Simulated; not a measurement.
# Te2W monolayer (2H): modes against uniaxial strain along the armchair direction, normal to a, with the width clamped

Wanted: the shifts of the zone-centre modes of Te2W monolayer (2H) with strain.

Calculated with an electronic-structure code; DFT PBEsol, scalar-relativistic, plane waves, PAW; PAW set soft_1.

**1. Set-up**

The cell holds 3 atoms: 1 W and 2 Te. Cell: a = 3.530 Å, b = 3.530 Å, c = 31.000 Å, α = 90.0°, β = 90.0°, γ = 120.0°. Vacuum lies along c. The height across the vacuum is the one that the program set for its solve, not the one typed.

**2. Relaxation**

Harmonic phonons are second derivatives at a point where the forces vanish, and they are wanted at zero stress, so atoms and cell are relaxed first. The program lengthens the typed cell of 20.0 Å along the normal to 31.0 Å, as its cut-off of the electrostatics needs, and moves no atom.

The input, input.yaml:

```yaml
crystal:
  lattice:
    - [3.53, 0.0, 0.0]
    - [-1.765, 3.05707, 0.0]
    - [0.0, 0.0, 20.0]
  atoms:
    - { symbol: W, position: [0.333333, 0.666667, 0.5] }
    - { symbol: Te, position: [0.666667, 0.333333, 0.59] }
    - { symbol: Te, position: [0.666667, 0.333333, 0.41] }
  periodic: [true, true, false]
kpoints:
  mp_grid: { grid: [9, 9, 1] }
hamiltonian:
  xc: pbesol
  pseudopotentials: { kind: paw, paw: { folder: soft_1 }, xc_functional: pbe }
scf:
  occupations: { method: gaussian, width: 0.02 }
output:
  forces: true
  stress: true
  eigenvalues: true
  write_density: true
  write_potential: true
  elf: true
  volumetric_format: npy
relax:
  adjacent_minimum: "off"
  f_tol: 0.005
  max_steps: 80
  cell: { stress_2d_tol: 0.02 }
```

Started as:

```console
> dft run input.yaml --threads 4 --pin off --max-ram 16384MiB --backend cpu --events-out ev --progress --plain --runs-dir out
```

Numbers of over 12 decimals in the logs are rounded to 6 here.

What it wrote:

```text
Warning: crystal.periodic: the lattice vector that does not repeat stood 0.000° off the slab's normal, 20.000 Å along it as the deck builds it. The run solves the slab on a vector along the normal, 31.000 Å long, with every atom where it was (on the deck's vector they left 16.40 Å outside them, and the widest stretch free of ions among them is 1.80 Å). A fractional position that the run reports is one of the run's ce [...]
Warning: the atoms were moved onto the symmetric positions of the space group found under crystal.symmetry.tolerance 1.0e-5 (fractional; no operation is sought that the atoms, as they stand in a round, miss by more than twice it, and no atom is moved by as much as it), and the run uses the moved positions. Before a round's move an operation carried an atom to 4.71e-6 Å from where it should land, the largest such dist [...]
crystal.periodic: the lattice vector that does not repeat stood 0.000° off the slab's normal, 20.000 Å along it as the deck builds it. The run solves the slab on a vector along the normal, 31.000 Å long, with every atom where it was (on the deck's vector they left 16.40 Å outside them, and the widest stretch free of ions among them is 1.80 Å). A fractional position that the run reports is one of the run's cell, which [...]
Engine: dft, aarch64-unknown-linux-gnu
Pseudopotentials: kind: paw
Pseudopotential: W, paw, valence charge 14, recommended cutoff 420 eV (normal), soft_1/W.paw
Pseudopotential: Te, paw, valence charge 16, recommended cutoff 420 eV (normal), soft_1/Te.paw
Functional definition: PBEsol
  exchange = pbesol_x
  correlation = pbesol_c
Crystal: 3 atoms, lattice volume = 334.535 Å³
Basis set: ecut = 420 eV, 6481 PW (Γ), exchange–correlation on 48×48×432 points (8 copies of the dense FFT grid, shifted against one another)
Bands: 28, of which v1, the nominal top of the filled ones, is band 23 counted from 1 (22 counted from 0)
Symmetry: 12 space group operations
Space group: P-6m2 (ITA 187), of the structure as read, at distance tolerance 6.9e-5 Å
k-points: 12 of 81 (time reversal used)
Non-local potential: W, projectors of the file, l = 0: 3, l = 1: 2, l = 2: 2, l = 3: 1
Non-local potential: Te, projectors of the file, l = 0: 2, l = 1: 2, l = 2: 2, l = 3: 1
PAW form: soft (Blöchl's): semilocal exchange-correlation on the pseudo side does not see the compensation charge
PAW frozen core: W, regenerated for the run's functional, and the local potential with it (the file was generated under x = pbe(κ = 0.804, μ = 0.219515), c = pbe(β = 0.066725))
PAW frozen core: Te, regenerated for the run's functional, and the local potential with it (the file was generated under x = pbe(κ = 0.804, μ = 0.219515), c = pbe(β = 0.066725))
PAW one-centre angular grid: W, 590 points (default); XC on 64 Gauss nodes
PAW one-centre angular grid: Te, 590 points (default); XC on 64 Gauss nodes
Initial density: superposition of atomic densities (neutral atoms: chi_scale 0, normalization atom)
Initial wavefunctions: pseudopotential atomic-orbital guess
Functional: x = pbesol(κ = 0.804, μ = 0.123457), c = pbesol(β = 0.046)
SCF iter   1: F=—  HF=-24061.426523 eV  |F-HF|=—  |Δ(HF+E_count)|=         —  Δρ=1.42e-2  dr2=2.49e0  ethr=3.10e-3  ⟨swp⟩=20.0  Hψ=2884  notcnv=0
preconditioner: auto → Resta (q_TF=auto, 1.960 Å⁻¹)  ε∞=2.2  [insulator: Δε(μ)=0.866 eV  Ē_g=7.710 eV  σ=0.020 eV  W_gap=1.00  n_scr=18 (ndim 8)  ℏωp=8.6 eV  f_vac=0.744  D(μ)=0.00/eV (n_scr^D=0)  ε∞_Penn≈2.2  vacuum switching on, ρ_ref=4.3e-3 e/Å³]
SCF iter   2: F=—  HF=-24061.217646 eV  |F-HF|=—  |Δ(HF+E_count)|=   2.09e-1  Δρ=1.38e-2  dr2=1.77e0  ethr=3.10e-3  ⟨swp⟩=4.6  Hψ=769  notcnv=0  defer=12
SCF iter   3: F=—  HF=-24060.990137 eV  |F-HF|=—  |Δ(HF+E_count)|=   2.28e-1  Δρ=5.27e-3  dr2=1.72e-1  ethr=3.10e-3  ⟨swp⟩=3.5  Hψ=528  notcnv=0  defer=12
SCF iter   4: F=—  HF=-24060.963251 eV  |F-HF|=—  |Δ(HF+E_count)|=   2.69e-2  Δρ=1.60e-3  dr2=8.30e-3  ethr=3.75e-4  ⟨swp⟩=3.2  Hψ=686  notcnv=0  defer=12
SCF iter   5: F=—  HF=-24060.963010 eV  |F-HF|=—  |Δ(HF+E_count)|=   2.41e-4  Δρ=5.18e-4  dr2=5.61e-4  ethr=1.80e-5  ⟨swp⟩=3.0  Hψ=676  notcnv=0  defer=12
SCF iter   6: F=—  HF=-24060.963134 eV  |F-HF|=—  |Δ(HF+E_count)|=   1.24e-4  Δρ=1.13e-4  dr2=8.81e-5  ethr=1.22e-6  ⟨swp⟩=3.5  Hψ=645  notcnv=0  defer=12
SCF iter   7: F=—  HF=-24060.963221 eV  |F-HF|=—  |Δ(HF+E_count)|=   8.72e-5  Δρ=2.02e-5  dr2=2.63e-6  ethr=1.92e-7  ⟨swp⟩=3.8  Hψ=734  notcnv=0  defer=12
SCF iter   8: F=—  HF=-24060.963225 eV  |F-HF|=—  |Δ(HF+E_count)|=   3.57e-6  Δρ=5.19e-6  dr2=1.54e-7  ethr=5.72e-9  ⟨swp⟩=3.3  Hψ=629  notcnv=0  defer=12
SCF iter   9: F=-24060.963225 eV  HF=-24060.963225 eV  |F-HF|=7.23e-9  |Δ(HF+E_count)|=   1.52e-7  Δρ=1.33e-6  dr2=1.18e-8  ethr=2.17e-10  ⟨swp⟩=28.2  Hψ=3567  notcnv=0
SCF 1 converged in 9 iterations: F = -24060.963225 eV  dr2 = 1.18e-8
  greatest PAW one-centre occupation: 0.999 electrons in one spin orbital (limit 2), on the W atom at site 0 (counted from 0), in its partial waves of l = 0
relax step   1: F+E_penalty+E_count = -24060.96322501 eV  Δ(F+E_penalty+E_count) = +0.000e0 eV  max|allowed force component| = 4.811e-2 eV/Å  Δτ_max = 0.0000 Å  P = -1.176 N/m  Ω = 334.535 Å³  fix = [c, alpha, beta]  reactions: c -0.000 N/m  (9 SCF iters, dr2 threshold 1.00e-7 eV, accepted)
Crystal: 3 atoms, lattice volume = 325.949 Å³
Basis set: ecut = 420 eV, 6361 PW (Γ), exchange–correlation on 48×48×432 points (8 copies of the dense FFT grid, shifted against one another)
Initial density: handed on by an earlier stage of this run
Initial wavefunctions: those handed on with the density
iter 1 solved again at ethr=2.47e-5 eV; its pass at ethr=3.10e-3 eV (dr2=1.14e-2 eV) is discarded
SCF iter   1: F=—  HF=-24060.971589 eV  |F-HF|=—  |Δ(HF+E_count)|=         —  Δρ=7.97e-4  dr2=1.24e-2  ethr=2.47e-5  ⟨swp⟩=3.7  Hψ=2745  notcnv=0
preconditioner: auto → Resta (q_TF=auto, 1.969 Å⁻¹)  ε∞=2.3  [insulator: Δε(μ)=1.227 eV  Ē_g=7.705 eV  σ=0.020 eV  W_gap=1.00  n_scr=18 (ndim 8)  ℏωp=8.7 eV  f_vac=0.749  D(μ)=0.00/eV (n_scr^D=0)  ε∞_Penn≈2.3  vacuum switching on, ρ_ref=4.3e-3 e/Å³]
SCF iter   2: F=—  HF=-24060.971797 eV  |F-HF|=—  |Δ(HF+E_count)|=   2.08e-4  Δρ=1.09e-3  dr2=1.47e-2  ethr=2.47e-5  ⟨swp⟩=4.1  Hψ=669  notcnv=0
SCF iter   3: F=—  HF=-24060.970015 eV  |F-HF|=—  |Δ(HF+E_count)|=   1.78e-3  Δρ=2.54e-4  dr2=1.87e-4  ethr=2.47e-5  ⟨swp⟩=3.0  Hψ=535  notcnv=0
SCF iter   4: F=—  HF=-24060.970003 eV  |F-HF|=—  |Δ(HF+E_count)|=   1.18e-5  Δρ=7.91e-5  dr2=5.77e-5  ethr=4.07e-7  ⟨swp⟩=3.8  Hψ=750  notcnv=0
[...]
SCF 2 converged in 7 iterations: F = -24060.970001 eV  dr2 = 4.85e-8
relax step   2: F+E_penalty+E_count = -24060.97000069 eV  Δ(F+E_penalty+E_count) = -6.776e-3 eV  max|allowed force component| = 7.776e-2 eV/Å  Δτ_max = 0.0101 Å  P = +0.527 N/m  Ω = 325.949 Å³  energy of the carried Pulay correction = +5.588e-4 eV  fix = [c, alpha, beta]  reactions: c +0.000 N/m  (7 SCF iters, dr2 threshold 3.00e-7 eV, accepted)
Crystal: 3 atoms, lattice volume = 327.734 Å³
Basis set: ecut = 420 eV, 6373 PW (Γ), exchange–correlation on 48×48×432 points (8 copies of the dense FFT grid, shifted against one another)
iter 1 solved again at ethr=3.62e-6 eV; its pass at ethr=3.10e-3 eV (dr2=1.67e-3 eV) is discarded
SCF iter   1: F=—  HF=-24060.970915 eV  |F-HF|=—  |Δ(HF+E_count)|=         —  Δρ=3.83e-4  dr2=1.79e-3  ethr=3.62e-6  ⟨swp⟩=3.0  Hψ=2458  notcnv=0
preconditioner: auto → Resta (q_TF=auto, 1.967 Å⁻¹)  ε∞=2.3  [insulator: Δε(μ)=1.223 eV  Ē_g=7.663 eV  σ=0.020 eV  W_gap=1.00  n_scr=18 (ndim 8)  ℏωp=8.7 eV  f_vac=0.749  D(μ)=0.00/eV (n_scr^D=0)  ε∞_Penn≈2.3  vacuum switching on, ρ_ref=4.3e-3 e/Å³]
SCF iter   2: F=—  HF=-24060.971002 eV  |F-HF|=—  |Δ(HF+E_count)|=   8.75e-5  Δρ=4.25e-4  dr2=2.54e-3  ethr=3.62e-6  ⟨swp⟩=3.1  Hψ=603  notcnv=0
SCF iter   3: F=—  HF=-24060.970694 eV  |F-HF|=—  |Δ(HF+E_count)|=   3.08e-4  Δρ=8.58e-5  dr2=2.95e-5  ethr=3.62e-6  ⟨swp⟩=2.9  Hψ=510  notcnv=0
SCF iter   4: F=—  HF=-24060.970764 eV  |F-HF|=—  |Δ(HF+E_count)|=   7.00e-5  Δρ=3.90e-5  dr2=1.75e-5  ethr=6.41e-8  ⟨swp⟩=3.8  Hψ=758  notcnv=0
iter 5 did not close the SCF: its close was put off until two iterations running show no level that it waits for move by more than its bar (scf_convergence_deferred on its scf_iter line)
SCF iter   5: F=-24060.970762 eV  HF=-24060.970762 eV  |F-HF|=3.81e-8  |Δ(HF+E_count)|=   2.25e-6  Δρ=5.30e-6  dr2=9.17e-8  ethr=6.52e-10  ⟨swp⟩=19.6  Hψ=4066  notcnv=0
SCF iter   6: F=-24060.970762 eV  HF=-24060.970762 eV  |F-HF|=1.93e-9  |Δ(HF+E_count)|=   2.64e-9  Δρ=7.21e-7  dr2=4.02e-9  ethr=1.99e-10  ⟨swp⟩=10.9  Hψ=2599  notcnv=0
SCF 3 converged in 6 iterations: F = -24060.970762 eV  dr2 = 4.02e-9
relax step   3: F+E_penalty+E_count = -24060.97076159 eV  Δ(F+E_penalty+E_count) = -7.609e-4 eV  max|allowed force component| = 5.964e-2 eV/Å  Δτ_max = 0.0052 Å  P = -0.085 N/m  Ω = 327.734 Å³  energy of the carried Pulay correction = +4.406e-4 eV  fix = [c, alpha, beta]  reactions: c -0.000 N/m  (6 SCF iters, dr2 threshold 3.00e-7 eV, accepted)
[...]
relax step   4: F+E_penalty+E_count = -24060.97097025 eV  Δ(F+E_penalty+E_count) = -2.087e-4 eV  max|allowed force component| = 6.827e-3 eV/Å  Δτ_max = 0.0055 Å  P = -0.021 N/m  Ω = 328.203 Å³  energy of the carried Pulay correction = +4.098e-4 eV  fix = [c, alpha, beta]  reactions: c -0.000 N/m  (6 SCF iters, dr2 threshold 2.22e-7 eV, accepted)
[...]
relax step   5: F+E_penalty+E_count = -24060.97099390 eV  Δ(F+E_penalty+E_count) = -2.365e-5 eV  max|allowed force component| = 1.060e-4 eV/Å  Δτ_max = 0.0009 Å  P = -0.002 N/m  Ω = 328.006 Å³  energy of the carried Pulay correction = +4.227e-4 eV  fix = [c, alpha, beta]  reactions: c -0.000 N/m  (5 SCF iters, dr2 threshold 2.91e-9 eV, accepted)
Initial wavefunctions: pseudopotential atomic-orbital guess (no wavefunctions were taken with the density)
iter 1 solved again at ethr=7.11e-8 eV; its pass at ethr=3.10e-3 eV (dr2=3.27e-5 eV) is discarded
SCF iter   1: F=—  HF=-24060.970501 eV  |F-HF|=—  |Δ(HF+E_count)|=         —  Δρ=1.39e-5  dr2=1.33e-7  ethr=7.11e-8  ⟨swp⟩=6.8  Hψ=4393  notcnv=0
SCF iter   2: F=—  HF=-24060.970579 eV  |F-HF|=—  |Δ(HF+E_count)|=   7.85e-5  Δρ=6.59e-6  dr2=2.26e-8  ethr=2.90e-10  ⟨swp⟩=4.1  Hψ=902  notcnv=0
SCF iter   3: F=—  HF=-24060.970579 eV  |F-HF|=—  |Δ(HF+E_count)|=   2.13e-8  Δρ=1.34e-6  dr2=2.61e-9  ethr=4.92e-11  ⟨swp⟩=4.0  Hψ=723  notcnv=0
SCF iter   4: F=—  HF=-24060.970579 eV  |F-HF|=—  |Δ(HF+E_count)|=   1.55e-9  Δρ=6.78e-7  dr2=4.63e-9  ethr=5.66e-12  ⟨swp⟩=3.2  Hψ=785  notcnv=0
SCF iter   5: F=—  HF=-24060.970579 eV  |F-HF|=—  |Δ(HF+E_count)|=  5.75e-10  Δρ=1.89e-7  dr2=6.19e-11  ethr=5.66e-12  ⟨swp⟩=2.9  Hψ=473  notcnv=0
SCF iter   6: F=—  HF=-24060.970579 eV  |F-HF|=—  |Δ(HF+E_count)|=  7.28e-11  Δρ=4.67e-8  dr2=6.23e-12  ethr=1.00e-12  ⟨swp⟩=2.2  Hψ=459  notcnv=0
SCF iter   7: F=-24060.970579 eV  HF=-24060.970579 eV  |F-HF|=5.46e-11  |Δ(HF+E_count)|=  4.37e-11  Δρ=7.52e-9  dr2=8.24e-13  ethr=1.00e-12  ⟨swp⟩=12.6  Hψ=2354  notcnv=0
SCF 6 converged in 7 iterations: F = -24060.970579 eV  dr2 = 8.24e-13
relax step   6: F+E_penalty+E_count = -24060.97057916 eV  Δ(F+E_penalty+E_count) = +4.147e-4 eV  max|allowed force component| = 2.652e-4 eV/Å  Δτ_max = 0.0000 Å  P = -0.003 N/m  Ω = 328.006 Å³  fix = [c, alpha, beta]  reactions: c -0.000 N/m  stress off target by 3.30e-3 N/m on what of the cell is left free  SCF on the basis re-selected at this cell (its energy is not comparable with the rows above)  (7 SCF iters)
basis re-selected at this cell: Δ(F+E_penalty+E_count) = +4.147e-4 eV, ΔP = -0.001 N/m vs the last step (what re-selecting the basis moved, of the pressure what is left beyond the Pulay correction that the steps carried, after the strain that the cell walked since its last selection, with what the two solves' SCF thresholds leave and, on support functions, any second-order correction that the steps lacked; it is no m [...]
SCF converged after 7 iterations
Free energy (F): -24060.970579 eV
Harris-Foulkes:  -24060.970579 eV  (|F-HF|=5.46e-11)
Internal energy: -24060.970579 eV  (E = F + TS)
E sigma→0 (E₀):  -24060.970579 eV
Fermi energy:    -4.143460 eV
--- Per-component energies (eV) ---
  E_band       = -1407.323028
  E_kinetic    = 769.809027
  E_local      = -110671.200735  (includes V_loc(G=0)·N_el)
  E_nonlocal   = 115.837681
  E_hartree    = 54886.987936
  E_xc         = -509.256164
  E_vxc        = -435.447981  (∫ρ·V_xc dr)
  E_paw        = -17640.504744  (= ΣΔE_a)
  E_vpaw       = -960.297003  (= ΣTr[D̂ρ^β])
  E_aug_tail   = 0.000315  (compensation charges beyond the density's cutoff)
  E_ewald      = 48986.384623
  E_core_change = 0.971480  (= ΣΔE_core)
  E_smearing   = -0.000000  (= −TS)
  E_closure    = -0.000000  (closes the sum)
  Σ components = -24060.970579   (vs F -24060.970579, Δ=0.00e0)
--- Forces (eV/Å), atoms counted from 1 ---
  atom   1  W      0.00000000    -0.00000000     0.00000000
  atom   2  Te    -0.00000000     0.00000000     0.00026518
  atom   3  Te     0.00000000     0.00000000    -0.00026518
  max |Σ_I F_I| component: 8.10e-17 eV/Å
--- 2D stress c σ (N/m, compression-positive) ---
       -0.003303      -0.000000       0.000000
        0.000000      -0.003303      -0.000000
        0.000000      -0.000000      -0.000000
  P = ½ c Tr σ = -0.0033 N/m
--- Band table (eV; the first three rows and the last of 12) ---
  k-point 0: bands = [... 19 lower, -6.5366, -5.5875, -5.5875, -5.3711, -1.4823 (-1.4823°), -1.4823 (-1.4823°), -1.1917, -1.1917, ... 1 higher]
  k-point 1: bands = [... 19 lower, -6.3801, -5.8469, -5.6209, -5.3821, -2.1391, -2.0551, -1.5554 (-1.5554°), -1.2832, ... 1 higher]
  k-point 2: bands = [... 19 lower, -6.3905, -6.0460, -5.9665, -5.6048, -3.0571, -2.3166, -2.2327, -0.9371, ... 1 higher]
  k-point 11: bands = [... 19 lower, -8.0510, -7.9533, -6.6767, -4.7463, -3.5406, -2.7037, -1.7433, -0.5103, ... 1 higher]
  ° read free of the cell's end (the report's vacuum.weakly_bound_levels)
--- Relaxed structure (5 steps of the walk, 5 accepted, 1 SCFs on fresh bases) ---
  F+E_penalty+E_count = -24060.97057916 eV   max|allowed force component| = 2.652e-4 eV/Å   (the final SCF, on the basis selected at the relaxed cell)
  cell:  # Å, volume = 328.0060 Å³
    - [3.495382, 0, 0]
    - [-1.747691, 3.027090, 0]
    - [0, 0, 31.0]
  atoms:
    - { symbol: W, position: [0.333333, 0.666667, 0.322581] }
    - { symbol: Te, position: [0.666667, 0.333333, 0.380992] }
    - { symbol: Te, position: [0.666667, 0.333333, 0.264169] }
```

Run time: 23 s. Hardware: 4 threads of Arm Neoverse V2, shared host; peak memory 0.63 GiB.

The steps of the relaxation:

```csv
step,energy less that of the first step (eV),largest force component (eV/Å),volume (Å³)
1,0.0000,0.0481,334.54
2,-0.0068,0.0778,325.95
3,-0.0075,0.0596,327.73
4,-0.0077,0.0068,328.20
5,-0.0078,0.0001,328.01
6*,-0.0074,0.0003,328.01
```

Relaxation steps marked * repeat the geometry before them on a plane-wave basis chosen anew for their cell, so energy and pressure can jump there.

The run keeps the 12 symmetry operations that it works with, so distortions that break them were not tested.

```csv
cell as run,before,after,change
a (Å),3.530,3.495,-1.0 %
b (Å),3.530,3.495,-1.0 %
```

The atoms that moved most (Å, along periodic axes as changes of fractional coordinates times the final cell, across vacuum about the mean position):

```csv
atom,dx,dy,dz,length
Te3,0.000,0.000,-0.011,0.011
Te2,0.000,0.000,0.011,0.011
```

The relaxed structure:

```
W Te
1.0
     3.49538    0.00000    0.00000
    -1.74769    3.02709    0.00000
     0.00000    0.00000   31.00000
W Te
1 2
Direct
  0.33333 0.66667 0.32258
  0.66667 0.33333 0.38099
  0.66667 0.33333 0.26417
```

Numbers from this step:

| Property | Result |
| --- | --- |
| gap on the k-mesh | 1.206 eV |
| area per atom | 3.527 Å² |

ELF in the ac plane at fractional y = 0.333, with atoms of Te within 0.2 Å of it. It is the smooth field of the valence electrons, not physical close to the nuclei.

Ten even steps from '0' (0.00) to '9' (0.77), each cell a mean:
```
00000000000000
00000000000000
00000000000000
00000000000000
00000000000000
00000000000000
00000000000000
00000000000000
00000000000000
00000000000000
00000000000000
00000000000000
00000001222110
31002579999986
74236764322357
53234565433456
32223444434444
75336753111246
52014799988998
00000124555432
00000000000000
00000000000000
00000000000000
00000000000000
```
Columns run along a (3.5 Å), rows up along c (31.0 Å). Atoms in or near the plane, at fractional coordinates: Te at (0.67, 0.38), Te at (0.67, 0.26).

Electrostatic potential energy in the ac plane at fractional y = 0.333, with atoms of Te within 0.2 Å of it. With pseudopotentials it is smooth inside the atoms' cores, unlike the true potential.

Ten even steps from '_' (-30 eV) to '@' (0 eV), each cell a mean:
```
@@@@@@@@@@@@@@@@@@@@@@@@@@@@
@@@@@@@@@@@@@@@@@@@@@@@@@@@@
@@@@@@@@@@@@@@@@@@@@@@@@@@@@
@@@@@@@@@@@@@@@@@@@@@@@@@@@@
@@@@@@@@@@@@@@@@@@@@@@@@@@@@
@@@@@@@@@@@@@@@@@@@@@@@@@@@@
@@@@@@@@@@@@@@@@@@@@@@@@@@@@
@@@@@@@@@@@@@@@@@@@@@@@@@@@@
@@@@@@@@@@@@@@@@@@@@@@@@@@@@
@@@@@@@@@@@@@@@@@@@@@@@@@@@@
@@@@@@@@@@@@@@@@@@@@@@@@@@@@
@@@@@@@@@@@@@@@@@@@@@@@@@@@@
@@@@@@@@@@@@@@@@@@@@@@@@@@@@
@@@@@@@@@@@@@@@@%%%%%%@@@@@@
##%%@@@@%%++::..==++++::..--
############++==--====--==**
##**++++**######********####
##%%%%%%##++..__==##**::__::
@@@@@@@@@@%%##**++++++++##%%
@@@@@@@@@@@@@@@@@@@@@@@@@@@@
@@@@@@@@@@@@@@@@@@@@@@@@@@@@
@@@@@@@@@@@@@@@@@@@@@@@@@@@@
@@@@@@@@@@@@@@@@@@@@@@@@@@@@
@@@@@@@@@@@@@@@@@@@@@@@@@@@@
```
Columns run along a (3.5 Å; values clipped at the 3rd and 97th percentile), rows up along c (31.0 Å). Atoms in or near the plane, at fractional coordinates: Te at (0.67, 0.38), Te at (0.67, 0.26).

Valence density in the ac plane at fractional y = 0.333, with atoms of Te within 0.2 Å of it. It is the smooth field of the valence electrons, not physical close to the nuclei.

Values in e/Å³, 24 rows by 14 columns, each cell a mean:
```
 0  0  0  0  0  0  0  0  0  0  0  0  0  0
 0  0  0  0  0  0  0  0  0  0  0  0  0  0
 0  0  0  0  0  0  0  0  0  0  0  0  0  0
 0  0  0  0  0  0  0  0  0  0  0  0  0  0
 0  0  0  0  0  0  0  0  0  0  0  0  0  0
 0  0  0  0  0  0  0  0  0  0  0  0  0  0
 0  0  0  0  0  0  0  0  0  0  0  0  0  0
 0  0  0  0  0  0  0  0  0  0  0  0  0  0
 0  0  0  0  0  0  0  0  0  0  0  0  0  0
 0  0  0  0  0  0  0  0  0  0  0  0  0  0
 0  0  0  0  0  0  0  0  0  0  0  0  0  0
 0  0  0  0  0  0  0  0  0  0  0  0  0  0
 0  0  0  0  0  0  0  0  0  0  0  0  0  0
 0  0  0  0  0  0  0  0  0  0  0  0  0  0
 0  0  0  0  0  0  1  3  7  9  8  4  2  1
 0  0  0  0  0  0  0  1  2  2  2  1  1  0
 0  0  0  0  0  0  0  0  0  0  0  0  0  0
 0  0  0  0  0  0  1  3  8 11 10  5  2  1
 0  0  0  0  0  0  0  0  1  1  1  0  0  0
 0  0  0  0  0  0  0  0  0  0  0  0  0  0
 0  0  0  0  0  0  0  0  0  0  0  0  0  0
 0  0  0  0  0  0  0  0  0  0  0  0  0  0
 0  0  0  0  0  0  0  0  0  0  0  0  0  0
 0  0  0  0  0  0  0  0  0  0  0  0  0  0
```
Columns run along a (3.5 Å), rows up along c (31.0 Å). Atoms in or near the plane, at fractional coordinates: Te at (0.67, 0.38), Te at (0.67, 0.26).

[end of part 1 of 3]

[Logs are printed without paths, hosts, clocks, repeated set-up lines and the standing remarks that a program may print on its own settings, such as how far it seeks lower states.]

[Hosts, paths, dates, database ids (printed as entryN), source tags and the programs' standing remarks are cut or masked in the printed files.]
